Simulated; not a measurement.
# Electron–phonon scattering in NiPtW in the AlB2 type

Wanted: the electron–phonon coupling λ, α²F(ω) and the phonon-limited resistivity of NiPtW in the AlB2 type, on meshes from cheap to dear.

Main program and level: unnamed code; DFT LDA, scalar-relativistic, plane waves, PAW; PAW set soft_1.

The structure was built from a prototype and need not be the compound's stable phase.

## Step 1: Starting point

The structure is hexagonal, space group P-6m2 (No. 187). The conventional cell has a = 3.580 Å, b = 3.580 Å, c = 3.760 Å, α = 90.00°, β = 90.00°, γ = 120.00°. Nearest to W lie 6 Pt at 2.79 Å and 6 Ni at 2.79 Å. Nearest to Pt lie 3 Ni at 2.07 Å and 6 W at 2.79 Å. Ni has 3 Pt at 2.07 Å and 6 W at 2.79 Å nearest. Farther neighbours are not listed.

## Step 2: Rough relaxation

Large forces or a large pressure at the start call for a first relaxation with loose thresholds.

Input file input.yaml:

```yaml
crystal:
  lattice:
    - [3.5805, 0.0, 0.0]
    - [-1.79025, 3.1008, 0.0]
    - [0.0, 0.0, 3.75953]
  atoms:
    - { symbol: W, position: [0.0, 0.0, 0.0] }
    - { symbol: Pt, position: [0.33333333, 0.66666667, 0.5] }
    - { symbol: Ni, position: [0.66666667, 0.33333333, 0.5] }
kpoints:
  mp_grid: { grid: [6, 6, 6] }
hamiltonian:
  xc: lda
  pseudopotentials: { kind: paw, paw: { folder: soft_1 }, xc_functional: pbe }
scf:
  occupations: { method: gaussian, width: 0.1 }
output:
  forces: true
  stress: true
  eigenvalues: true
relax:
  adjacent_minimum: "off"
  f_tol: 0.05
  max_steps: 80
  cell: { stress_tol: 0.5 }
```

The run is started by

```sh
$ dft run input.yaml --threads 4 --pin off --max-ram 12288MiB --backend cpu --events-out ev --progress --plain --runs-dir out
```

Numbers of over 12 decimals in the logs are rounded to 6 here.

Log:

```text
The last accepted step is kept in <dir> (removed where the run ends without a failure and the disk answers)
Engine: dft, aarch64-unknown-linux-gnu
Pseudopotentials: kind: paw
Pseudopotential: W, paw, valence charge 14, recommended cutoff 420 eV (normal), soft_1/W.paw
Pseudopotential: Pt, paw, valence charge 18, recommended cutoff 420 eV (normal), soft_1/Pt.paw
Pseudopotential: Ni, paw, valence charge 18, recommended cutoff 420 eV (normal), soft_1/Ni.paw
Functional definition: SPW92
  exchange = slater_x
  correlation = pw_c
Crystal: 3 atoms, lattice volume = 41.740 Å³
Basis set: ecut = 420 eV, 787 PW (Γ)
Bands: 30, of which v1, the nominal top of the filled ones, is band 25 counted from 1 (24 counted from 0)
Symmetry: 12 space group operations
Space group: P-6m2 (ITA 187), of the structure as read, at distance tolerance 3.5e-5 Å
k-points: 28 of 216 (time reversal used)
Non-local potential: W, projectors of the file, l = 0: 3, l = 1: 2, l = 2: 2, l = 3: 1
Non-local potential: Pt, projectors of the file, l = 0: 3, l = 1: 2, l = 2: 2, l = 3: 1
Non-local potential: Ni, projectors of the file, l = 0: 3, l = 1: 2, l = 2: 3, l = 3: 1
PAW form: soft (Blöchl's): semilocal exchange-correlation on the pseudo side does not see the compensation charge
PAW frozen core: W, regenerated for the run's functional, and the local potential with it (the file was generated under x = pbe(κ = 0.804, μ = 0.219515), c = pbe(β = 0.066725))
PAW frozen core: Pt, regenerated for the run's functional, and the local potential with it (the file was generated under x = pbe(κ = 0.804, μ = 0.219515), c = pbe(β = 0.066725))
PAW frozen core: Ni, regenerated for the run's functional, and the local potential with it (the file was generated under x = pbe(κ = 0.804, μ = 0.219515), c = pbe(β = 0.066725))
PAW one-centre angular grid: W, 590 points (default); XC on 64 Gauss nodes
PAW one-centre angular grid: Pt, 590 points (default); XC on 64 Gauss nodes
PAW one-centre angular grid: Ni, 590 points (default); XC on 64 Gauss nodes
Initial density: superposition of atomic densities (chi_scale 0.1, normalization cell, long waves kept (reshape's long-wave potential 0.00 eV rms))
Initial wavefunctions: pseudopotential atomic-orbital guess
Functional: x = slater, c = lda
SCF iter   1: F=—  HF=-28153.147761 eV  |F-HF|=—  |Δ(HF+E_count)|=         —  Δρ=3.13e-1  dr2=3.98e1  ethr=3.10e-3  ⟨swp⟩=4.9  Hψ=3022  notcnv=0
preconditioner: auto → Kerker (q_TF=auto, 2.812 Å⁻¹)  [metal: Δε(μ)=0.032 eV  Ē_g=7.924 eV  σ=0.100 eV  W_gap=0.18  n_scr=20 (ndim 8)  ℏωp=29.3 eV  f_vac=0.000  D(μ)=4.64/eV (n_scr^D=70)]
SCF iter   2: F=—  HF=-28147.781919 eV  |F-HF|=—  |Δ(HF+E_count)|=    5.37e0  Δρ=1.70e-1  dr2=5.16e0  ethr=3.10e-3  ⟨swp⟩=3.9  Hψ=2257  notcnv=0  defer=10
SCF iter   3: F=—  HF=-28146.585227 eV  |F-HF|=—  |Δ(HF+E_count)|=    1.20e0  Δρ=7.27e-2  dr2=3.49e0  ethr=3.10e-3  ⟨swp⟩=2.8  Hψ=1943  notcnv=0  defer=6
SCF iter   4: F=—  HF=-28146.071304 eV  |F-HF|=—  |Δ(HF+E_count)|=   5.14e-1  Δρ=5.20e-2  dr2=5.83e-1  ethr=3.10e-3  ⟨swp⟩=2.3  Hψ=1373  notcnv=0  defer=6
SCF iter   5: F=—  HF=-28146.062273 eV  |F-HF|=—  |Δ(HF+E_count)|=   9.03e-3  Δρ=2.18e-2  dr2=9.49e-2  ethr=1.17e-3  ⟨swp⟩=2.0  Hψ=1140  notcnv=0  defer=6
SCF iter   6: F=—  HF=-28146.048996 eV  |F-HF|=—  |Δ(HF+E_count)|=   1.33e-2  Δρ=8.69e-3  dr2=4.32e-2  ethr=1.90e-4  ⟨swp⟩=2.0  Hψ=1156  notcnv=0  defer=6
SCF iter   7: F=—  HF=-28146.044902 eV  |F-HF|=—  |Δ(HF+E_count)|=   4.09e-3  Δρ=5.01e-3  dr2=1.36e-2  ethr=8.64e-5  ⟨swp⟩=1.0  Hψ=851  notcnv=0  defer=6
SCF iter   8: F=—  HF=-28146.043402 eV  |F-HF|=—  |Δ(HF+E_count)|=   1.50e-3  Δρ=1.30e-3  dr2=8.64e-4  ethr=2.72e-5  ⟨swp⟩=1.0  Hψ=833  notcnv=0  defer=6
SCF iter   9: F=—  HF=-28146.043315 eV  |F-HF|=—  |Δ(HF+E_count)|=   8.71e-5  Δρ=7.98e-5  dr2=2.51e-6  ethr=1.73e-6  ⟨swp⟩=1.3  Hψ=877  notcnv=0  defer=6
SCF iter  10: F=—  HF=-28146.043322 eV  |F-HF|=—  |Δ(HF+E_count)|=   7.24e-6  Δρ=1.11e-4  dr2=4.93e-6  ethr=5.03e-9  ⟨swp⟩=2.0  Hψ=1545  notcnv=0  defer=6
SCF iter  11: F=—  HF=-28146.043322 eV  |F-HF|=—  |Δ(HF+E_count)|=   3.85e-7  Δρ=2.27e-5  dr2=2.16e-7  ethr=5.03e-9  ⟨swp⟩=1.0  Hψ=834  notcnv=0  defer=6
SCF iter  12: F=-28146.043322 eV  HF=-28146.043322 eV  |F-HF|=2.62e-9  |Δ(HF+E_count)|=   2.19e-8  Δρ=3.42e-6  dr2=3.95e-9  ethr=2.00e-10  ⟨swp⟩=5.2  Hψ=2719  notcnv=0
SCF 1 converged in 12 iterations: F = -28146.043322 eV  dr2 = 3.95e-9
  greatest PAW one-centre occupation: 1.002 electrons in one spin orbital (limit 2), on the Ni atom at site 2 (counted from 0), in its partial waves of l = 1
relax step   1: F+E_penalty+E_count = -28146.04332197 eV  Δ(F+E_penalty+E_count) = +0.000e0 eV  max|allowed force component| = 2.698e-16 eV/Å  Δτ_max = 0.0000 Å  P = +36.916 GPa  Ω = 41.740 Å³  (12 SCF iters, dr2 threshold 1.00e-7 eV, accepted)
Crystal: 3 atoms, lattice volume = 44.811 Å³
Basis set: ecut = 420 eV, 889 PW (Γ)
Initial density: handed on by an earlier stage of this run
Initial wavefunctions: those handed on with the density
iter 1 solved again at ethr=1.07e-3 eV; its pass at ethr=3.10e-3 eV (dr2=5.34e-1 eV) is discarded
SCF iter   1: F=—  HF=-28147.321009 eV  |F-HF|=—  |Δ(HF+E_count)|=         —  Δρ=3.78e-2  dr2=5.43e-1  ethr=1.07e-3  ⟨swp⟩=1.0  Hψ=4908  notcnv=0
preconditioner: auto → Kerker (q_TF=auto, 2.779 Å⁻¹)  [metal: Δε(μ)=0.051 eV  Ē_g=5.686 eV  σ=0.100 eV  W_gap=0.28  n_scr=20 (ndim 8)  ℏωp=28.3 eV  f_vac=0.000  D(μ)=6.26/eV (n_scr^D=82)]
SCF iter   2: F=—  HF=-28147.295088 eV  |F-HF|=—  |Δ(HF+E_count)|=   2.59e-2  Δρ=1.51e-2  dr2=1.12e-1  ethr=1.07e-3  ⟨swp⟩=2.0  Hψ=940  notcnv=0
SCF iter   3: F=—  HF=-28147.284797 eV  |F-HF|=—  |Δ(HF+E_count)|=   1.03e-2  Δρ=7.51e-3  dr2=2.59e-2  ethr=2.24e-4  ⟨swp⟩=1.2  Hψ=850  notcnv=0
SCF iter   4: F=—  HF=-28147.283143 eV  |F-HF|=—  |Δ(HF+E_count)|=   1.65e-3  Δρ=1.13e-3  dr2=4.36e-4  ethr=5.18e-5  ⟨swp⟩=1.7  Hψ=988  notcnv=0
SCF iter   5: F=—  HF=-28147.283163 eV  |F-HF|=—  |Δ(HF+E_count)|=   2.03e-5  Δρ=6.92e-4  dr2=1.36e-4  ethr=8.73e-7  ⟨swp⟩=2.0  Hψ=1563  notcnv=0
SCF iter   6: F=—  HF=-28147.283087 eV  |F-HF|=—  |Δ(HF+E_count)|=   7.58e-5  Δρ=1.74e-4  dr2=1.21e-5  ethr=2.72e-7  ⟨swp⟩=2.1  Hψ=1023  notcnv=0
SCF iter   7: F=—  HF=-28147.283086 eV  |F-HF|=—  |Δ(HF+E_count)|=   6.17e-7  Δρ=4.02e-5  dr2=7.54e-7  ethr=2.42e-8  ⟨swp⟩=2.0  Hψ=1472  notcnv=0
SCF iter   8: F=-28147.283086 eV  HF=-28147.283086 eV  |F-HF|=7.10e-8  |Δ(HF+E_count)|=   4.10e-7  Δρ=1.70e-5  dr2=1.15e-7  ethr=6.00e-10  ⟨swp⟩=6.9  Hψ=4048  notcnv=0
SCF 2 converged in 8 iterations: F = -28147.283086 eV  dr2 = 1.15e-7
[...]
relax step   6: F+E_penalty+E_count = -28149.96846295 eV  Δ(F+E_penalty+E_count) = -6.423e-1 eV  max|allowed force component| = 8.018e-17 eV/Å  Δτ_max = 0.0000 Å  P = +0.805 GPa  Ω = 40.953 Å³  energy of the carried Pulay correction = -4.952e-4 eV  (7 SCF iters, dr2 threshold 3.00e-7 eV, accepted)
relax step   7: F+E_penalty+E_count = -28150.57547308 eV  Δ(F+E_penalty+E_count) = -6.070e-1 eV  max|allowed force component| = 2.220e-16 eV/Å  Δτ_max = 0.0000 Å  P = +3.835 GPa  Ω = 39.624 Å³  energy of the carried Pulay correction = +2.216e-4 eV  (7 SCF iters, dr2 threshold 3.00e-7 eV, accepted)
relax step   8: F+E_penalty+E_count = -28150.82578639 eV  Δ(F+E_penalty+E_count) = -2.503e-1 eV  max|allowed force component| = 1.449e-16 eV/Å  Δτ_max = 0.0000 Å  P = +10.804 GPa  Ω = 38.444 Å³  energy of the carried Pulay correction = +8.525e-4 eV  (6 SCF iters, dr2 threshold 3.00e-7 eV, accepted)
relax step   9: F+E_penalty+E_count = -28150.86466897 eV  Δ(F+E_penalty+E_count) = -3.888e-2 eV  max|allowed force component| = 3.238e-17 eV/Å  Δτ_max = 0.0000 Å  P = -0.175 GPa  Ω = 39.573 Å³  energy of the carried Pulay correction = +5.986e-5 eV  (7 SCF iters, dr2 threshold 3.00e-7 eV, accepted)
relax step  10: F+E_penalty+E_count = -28150.86481509 eV  Δ(F+E_penalty+E_count) = -1.461e-4 eV  max|allowed force component| = 6.168e-18 eV/Å  Δτ_max = 0.0000 Å  P = +0.042 GPa  Ω = 39.554 Å³  energy of the carried Pulay correction = +7.726e-5 eV  (6 SCF iters, dr2 threshold 3.00e-7 eV, accepted)
relax step  11: F+E_penalty+E_count = -28150.94976639 eV  Δ(F+E_penalty+E_count) = -8.495e-2 eV  max|allowed force component| = 4.163e-17 eV/Å  Δτ_max = 0.0000 Å  P = +3.377 GPa  Ω = 39.554 Å³  stress off target by 5.04e0 GPa  SCF on the basis re-selected at this cell (its energy is not comparable with the rows above)  (6 SCF iters)
relax step  12: F+E_penalty+E_count = -28150.95726208 eV  Δ(F+E_penalty+E_count) = -7.496e-3 eV  max|allowed force component| = 7.247e-17 eV/Å  Δτ_max = 0.0000 Å  P = +0.249 GPa  Ω = 39.937 Å³  energy of the carried Pulay correction = -1.704e-4 eV  (6 SCF iters, dr2 threshold 3.00e-7 eV, accepted)
relax step  13: F+E_penalty+E_count = -28150.95739640 eV  Δ(F+E_penalty+E_count) = -1.343e-4 eV  max|allowed force component| = 7.864e-17 eV/Å  Δτ_max = 0.0000 Å  P = +0.012 GPa  Ω = 39.968 Å³  energy of the carried Pulay correction = -1.844e-4 eV  (6 SCF iters, dr2 threshold 3.00e-7 eV, accepted)
iter 1 solved again at ethr=6.04e-8 eV; its pass at ethr=3.10e-3 eV (dr2=3.02e-5 eV) is discarded
SCF iter   1: F=—  HF=-28150.957536 eV  |F-HF|=—  |Δ(HF+E_count)|=         —  Δρ=4.51e-4  dr2=1.71e-6  ethr=6.04e-8  ⟨swp⟩=3.0  Hψ=5318  notcnv=0
preconditioner: auto → none  [insulator: Δε(μ)=0.118 eV  Ē_g=6.469 eV  σ=0.100 eV  W_gap=0.53  n_scr=8 (ndim 8)  ℏωp=29.9 eV  f_vac=0.000  D(μ)=2.75/eV (n_scr^D=32)  ε∞_Penn≈22.4]
SCF iter   2: F=—  HF=-28150.957587 eV  |F-HF|=—  |Δ(HF+E_count)|=   5.06e-5  Δρ=2.25e-4  dr2=4.31e-7  ethr=3.43e-9  ⟨swp⟩=1.0  Hψ=840  notcnv=0
iter 3 did not close the SCF: its close was put off for the readings that it lacked (scf_convergence_deferred on its scf_iter line)
SCF iter   3: F=-28150.957595 eV  HF=-28150.957595 eV  |F-HF|=1.85e-9  |Δ(HF+E_count)|=   7.99e-6  Δρ=2.73e-6  dr2=1.79e-9  ethr=8.63e-10  ⟨swp⟩=1.0  Hψ=840  notcnv=0
iter 4 did not close the SCF: its close was put off for the readings that it lacked (scf_convergence_deferred on its scf_iter line)
SCF iter   4: F=-28150.957595 eV  HF=-28150.957595 eV  |F-HF|=7.28e-12  |Δ(HF+E_count)|=  3.86e-10  Δρ=2.86e-7  dr2=2.13e-11  ethr=3.59e-12  ⟨swp⟩=2.0  Hψ=1518  notcnv=0
iter 5 did not close the SCF: its close was put off for the readings that it lacked (scf_convergence_deferred on its scf_iter line)
SCF iter   5: F=-28150.957595 eV  HF=-28150.957595 eV  |F-HF|=7.28e-12  |Δ(HF+E_count)|=    0.00e0  Δρ=2.12e-7  dr2=9.61e-12  ethr=1.00e-12  ⟨swp⟩=1.0  Hψ=840  notcnv=0
iter 6 did not close the SCF: its close was put off for the readings that it lacked (scf_convergence_deferred on its scf_iter line)
SCF iter   6: F=-28150.957595 eV  HF=-28150.957595 eV  |F-HF|=1.09e-11  |Δ(HF+E_count)|=  1.09e-11  Δρ=2.83e-8  dr2=1.84e-13  ethr=1.00e-12  ⟨swp⟩=1.0  Hψ=840  notcnv=0
SCF iter   7: F=-28150.957595 eV  HF=-28150.957595 eV  |F-HF|=7.28e-12  |Δ(HF+E_count)|=  1.09e-11  Δρ=3.58e-9  dr2=1.22e-15  ethr=1.00e-12  ⟨swp⟩=1.0  Hψ=1793  notcnv=0
SCF 14 converged in 7 iterations: F = -28150.957595 eV  dr2 = 1.22e-15
relax step  14: F+E_penalty+E_count = -28150.95759477 eV  Δ(F+E_penalty+E_count) = -1.984e-4 eV  max|allowed force component| = 7.710e-17 eV/Å  Δτ_max = 0.0000 Å  P = +0.013 GPa  Ω = 39.968 Å³  stress off target by 2.97e-2 GPa  SCF on the basis re-selected at this cell (its energy is not comparable with the rows above)  (7 SCF iters)
basis re-selected at this cell: Δ(F+E_penalty+E_count) = -1.984e-4 eV, ΔP = +0.001 GPa vs the last step (what re-selecting the basis moved, of the pressure what is left beyond the Pulay correction that the steps carried, after the strain that the cell walked since its last selection, with what the two solves' SCF thresholds leave and, on support functions, any second-order correction that the steps lacked; it is no m [...]
SCF converged after 7 iterations
Free energy (F): -28150.957595 eV
Harris-Foulkes:  -28150.957595 eV  (|F-HF|=7.28e-12)
Internal energy: -28150.943835 eV  (E = F + TS)
E sigma→0 (E₀):  -28150.950715 eV
Entropy (-TS):   -0.013760 eV (-4.587 meV/atom)
Fermi energy:    22.229824 eV
--- Per-component energies (eV) ---
  E_band       = -444.929066
  E_kinetic    = 1363.462820
  E_local      = -4912.668725  (includes V_loc(G=0)·N_el)
  E_nonlocal   = 78.488860
  E_hartree    = 2384.004905
  E_xc         = -611.907560
  E_vxc        = -651.852903  (∫ρ·V_xc dr)
  E_paw        = -19121.403295  (= ΣΔE_a)
  E_vpaw       = -1090.370970  (= ΣTr[D̂ρ^β])
  E_aug_tail   = 0.002044  (compensation charges beyond the density's cutoff)
  E_ewald      = -7332.104161
  E_core_change = 1.181279  (= ΣΔE_core)
  E_smearing   = -0.013760  (= −TS)
  E_closure    = 0.000000  (closes the sum)
  Σ components = -28150.957595   (vs F -28150.957595, Δ=0.00e0)
--- Forces (eV/Å), atoms counted from 1 ---
  atom   1  W      0.00000000     0.00000000     0.00000000
  atom   2  Pt    -0.00000000    -0.00000000    -0.00000000
  atom   3  Ni    -0.00000000    -0.00000000    -0.00000000
  max |Σ_I F_I| component: 9.25e-17 eV/Å
--- Stress (GPa, compression-positive) ---
        0.029684      -0.000000       0.000000
       -0.000000       0.029684       0.000000
        0.000000       0.000000      -0.019120
  P = ⅓ Tr σ = 0.0134 GPa (0.134 kbar)
--- Band table (eV; the first three rows and the last of 28) ---
  k-point 0: bands = [... 21 lower, 20.2906, 20.7620, 20.7620, 21.3406, 21.3406, 25.9121, 25.9121, 28.7299, ... 1 higher]
  k-point 1: bands = [... 21 lower, 21.0319, 21.0319, 21.2134, 22.1830, 22.1830, 24.9951, 24.9951, 28.8326, ... 1 higher]
  k-point 2: bands = [... 21 lower, 20.5882, 21.4951, 23.7864, 23.7864, 24.1006, 24.3330, 24.3330, 28.4168, ... 1 higher]
  k-point 27: bands = [... 21 lower, 21.4414, 21.7015, 22.1812, 22.5415, 23.6915, 24.6522, 25.9980, 27.2794, ... 1 higher]
--- Relaxed structure (12 steps of the walk, 12 accepted, 2 SCFs on fresh bases) ---
  F+E_penalty+E_count = -28150.95759477 eV   max|allowed force component| = 7.710e-17 eV/Å   (the final SCF, on the basis selected at the relaxed cell)
  cell:  # Å, volume = 39.9678 Å³
    - [4.212152, 3.506385488189814e-17, 8.72500621926982e-18]
    - [-2.106076, 3.647831, -4.362503109634906e-18]
    - [9.16127456158534e-18, 0, 2.601187]
  atoms:
    - { symbol: W, position: [0, 0, 0] }
    - { symbol: Pt, position: [0.333333, 0.666667, 0.5] }
    - { symbol: Ni, position: [0.666667, 0.333333, 0.5] }
```

The job ended after 19 s (4 threads of Arm Neoverse V1, shared host; peak memory 0.41 GiB; 67 s of CPU time).

This run has no spin polarisation, although Ni can carry a moment.

Step by step:

| step | energy less that of the first step (eV) | largest force component (eV/Å) | pressure (GPa) | volume (Å³) |
| --- | --- | --- | --- | --- |
| 1 | 0.0000 | 0.0000 | 36.92 | 41.74 |
| 2 | -1.2398 | 0.0000 | 4.76 | 44.81 |
| 3 | -1.9347 | 0.0000 | 0.49 | 44.35 |
| 4 | -2.6121 | 0.0000 | -1.06 | 43.44 |
| 5 | -3.2828 | 0.0000 | -0.91 | 42.27 |
| 6 | -3.9251 | 0.0000 | 0.81 | 40.95 |
| 7 | -4.5322 | 0.0000 | 3.84 | 39.62 |
| 8 | -4.7825 | 0.0000 | 10.80 | 38.44 |
| 9 | -4.8213 | 0.0000 | -0.18 | 39.57 |
| 10 | -4.8215 | 0.0000 | 0.04 | 39.55 |
| 11* | -4.9064 | 0.0000 | 3.38 | 39.55 |
| 12 | -4.9139 | 0.0000 | 0.25 | 39.94 |
| 13 | -4.9141 | 0.0000 | 0.01 | 39.97 |
| 14* | -4.9143 | 0.0000 | 0.01 | 39.97 |

Relaxation steps marked * repeat the geometry before them on a plane-wave basis chosen anew for their cell, so energy and pressure can jump there.

Forces are held to the 12 operations that the run works with; a distortion that breaks them can't arise in this run.

| cell as run | before | after | change |
| --- | --- | --- | --- |
| a (Å) | 3.580 | 4.212 | +17.6 % |
| b (Å) | 3.580 | 4.212 | +17.6 % |
| c (Å) | 3.760 | 2.601 | -30.8 % |
| volume (Å³/atom) | 13.91 | 13.32 | -4.2 % |

The relaxed structure:

```
W Pt Ni
1.0
     4.21215    0.00000    0.00000
    -2.10608    3.64783    0.00000
     0.00000    0.00000    2.60119
W Pt Ni
1 1 1
Direct
  0.00000 0.00000 0.00000
  0.33333 0.66667 0.50000
  0.66667 0.33333 0.50000
```

This step gave:

```yaml
pressure: 0.01342 GPa
volume_per_atom: 13.32 Å³/atom
metallic_on_mesh: yes
gap_on_the_k_mesh: 0 eV
```

The largest force is now zero by symmetry and the largest stress component 0.030 GPa.

## Step 3: Relaxation

The structure is brought to rest under this functional.

input.yaml, the sections that differ from step 2:

```yaml
crystal:
  lattice:
    - [4.2121519698, 0.0, 0.0]
    - [-2.1060759849, 3.6478306105, 0.0]
    - [0.0, 0.0, 2.6011871743]
  atoms:
    - { symbol: W, position: [0.0, 0.0, 0.0] }
    - { symbol: Pt, position: [0.3333333333, 0.6666666667, 0.5] }
    - { symbol: Ni, position: [0.6666666667, 0.3333333333, 0.5] }
kpoints:
  mp_grid: { grid: [9, 9, 12] }
relax:
  adjacent_minimum: "off"
  f_tol: 0.005
  max_steps: 80
  cell: { stress_tol: 0.05 }
# hamiltonian, scf, output: as in step 2
```

Log:

```text
[the first part of the log is left out]
  E_paw        = -19121.367050  (= ΣΔE_a)
  E_vpaw       = -1090.329918  (= ΣTr[D̂ρ^β])
  E_aug_tail   = 0.002124  (compensation charges beyond the density's cutoff)
  E_ewald      = -7328.563495
  E_core_change = 1.181279  (= ΣΔE_core)
  E_smearing   = -0.008947  (= −TS)
  E_closure    = 0.000000  (closes the sum)
  Σ components = -28150.913970   (vs F -28150.913970, Δ=0.00e0)
[...]
--- Stress (GPa, compression-positive) ---
       -0.000642       0.000000       0.000000
        0.000000      -0.000642       0.000000
        0.000000       0.000000       0.001381
  P = ⅓ Tr σ = 0.0000 GPa (0.000 kbar)
--- Band table (eV; the first three rows and the last of 84) ---
[...]
--- Relaxed structure (5 steps of the walk, 5 accepted, 1 SCFs on fresh bases) ---
[...]
cell:  # Å, volume = 40.0076 Å³
    - [4.201467, 0, 0.0]
    - [-2.100733, 3.638577, 0.0]
    - [0.0, 0.0, 2.617035]
  atoms:
    - { symbol: W, position: [0, 0, 0.0] }
    - { symbol: Pt, position: [0.333333, 0.666667, 0.5] }
    - { symbol: Ni, position: [0.666667, 0.333333, 0.5] }
```

Wall time 19 s (4 threads); peak memory 0.49 GiB.

The steps of the relaxation:

| step | energy less that of the first step (eV) | largest force component (eV/Å) | pressure (GPa) | volume (Å³) |
| --- | --- | --- | --- | --- |
| 1 | 0.0000 | 0.0000 | 0.37 | 39.97 |
| 2 | -0.0022 | 0.0000 | -0.78 | 40.11 |
| 3 | -0.0034 | 0.0000 | 0.14 | 39.99 |
| 4 | -0.0034 | 0.0000 | -0.06 | 40.02 |
| 5 | -0.0034 | 0.0000 | 0.00 | 40.01 |
| 6 | -0.0034 | 0.0000 | 0.00 | 40.01 |

The log counts 1 steps on a newly chosen plane-wave basis, not all of them marked here; energy and pressure can jump at such steps.

| conventional cell, symmetrised | before | after | change |
| --- | --- | --- | --- |
| a (Å) | 4.212 | 4.201 | -0.3 % |
| b (Å) | 4.212 | 4.201 | -0.3 % |
| c (Å) | 2.601 | 2.617 | +0.6 % |
| volume (Å³/atom) | 13.32 | 13.34 | +0.1 % |

Final coordinates:

```xyz
3
Lattice="4.2015 0.0000 0.0000 -2.1007 3.6386 0.0000 0.0000 0.0000 2.6170" Properties=species:S:1:pos:R:3 pbc="T T T"
W     0.0000    0.0000    0.0000
Pt    0.0000    2.4257    1.3085
Ni    2.1007    1.2129    1.3085
```

This step gave:

```
pressure        : 3.25e-5 GPa
volume per atom : 13.34 Å³/atom
```

The largest force is now zero by symmetry and the largest stress component 0.0014 GPa.

(Continued in part 2 of 4.)

[Logs are printed without paths, hosts, clocks, repeated set-up lines and the standing remarks that a program may print on its own settings, such as how far it seeks lower states.]

[Hosts, paths, dates, database ids (printed as entryN), source tags and the programs' standing remarks are cut or masked in the printed files.]
